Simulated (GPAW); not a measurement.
Entries from a set of simulations; values are calculated unless marked as measured.

```cif
data_moso
_symmetry_space_group_name_H-M 'P 1'
_symmetry_Int_Tables_number 1
_cell_length_a 2.9827
_cell_length_b 2.9827
_cell_length_c 20.7889
_cell_angle_alpha 90.000
_cell_angle_beta 90.000
_cell_angle_gamma 120.000
_cell_volume 160.17
loop_
_atom_site_label
_atom_site_type_symbol
_atom_site_fract_x
_atom_site_fract_y
_atom_site_fract_z
_atom_site_occupancy
S1 S 0.33333 0.66667 0.43292 1
Mo2 Mo 0.00000 0.00000 0.51161 1
O3 O 0.33333 0.66667 0.56708 1
_calc_subject 'Work function of 2H-MoOS monolayer at several levels'
_calc_method 'GPAW, PAW setups; slab in vacuum (and 2 further levels or steps)'
_calc_program 'GPAW 26.7.0'
_calc_settings_of_one_run 'mode pw, cutoff 500 eV, PBE, k mesh (12, 12), fermi-dirac smearing, smearing width 0.05 eV, nbands 160, dipole on, probe 6.8 Å, vac 9 Å'
_calc_cost '9 runs, 12 min in all on 1 thread of Intel Xeon Platinum 8375C at 2.90GHz (Ice Lake), shared host (the runs of this entry)'
_calc_notes 'This run has no spin polarisation, although Mo can carry a moment. The levels nearest the Fermi level on the mesh lie 1.17 eV apart, so the slab is gapped there: the smearing puts the Fermi level inside the gap, and from either face the ionisation energy is the work function plus 0.58 eV. Both are Kohn-Sham levels on the mesh, and semilocal gaps are too small, so the affinity tends to come out too large and the ionisation energy too small. Work functions of a gapped slab move with the place of the Fermi level in the gap; over the runs without a planted fault the highest filled level on the mesh lies 6.63 (revPBE) to 7.33 eV (vdW-DF2) under the upper vacuum level. The relaxation of atoms and cell ran in a fully periodic cell without the dipole layer, so the atoms of this polar layer felt a small spurious field. The layer’s cell and atoms come from the relaxation; spin-orbit coupling and temperature are left out.'
_calc_work_function_upper_and_lower_face_fermi_level_placed_in_the_gap_by_the_smearing '6.183 and 4.363 eV'
_calc_ionisation_energy_from_the_upper_face_highest_filled_level_on_the_mesh '6.76 eV'
_calc_electron_affinity_from_the_upper_face_lowest_empty_kohn_sham_level_on_the_mesh '5.59 eV'
_calc_dipole_along_the_normal '-0.0776 e Å'
```

[Logs are printed without paths, hosts, clocks, repeated set-up lines and the standing remarks that a program may print on its own settings, such as how far it seeks lower states.]

[Hosts, paths, dates, database ids (printed as entryN), source tags and the programs' standing remarks are cut or masked in the printed files.]
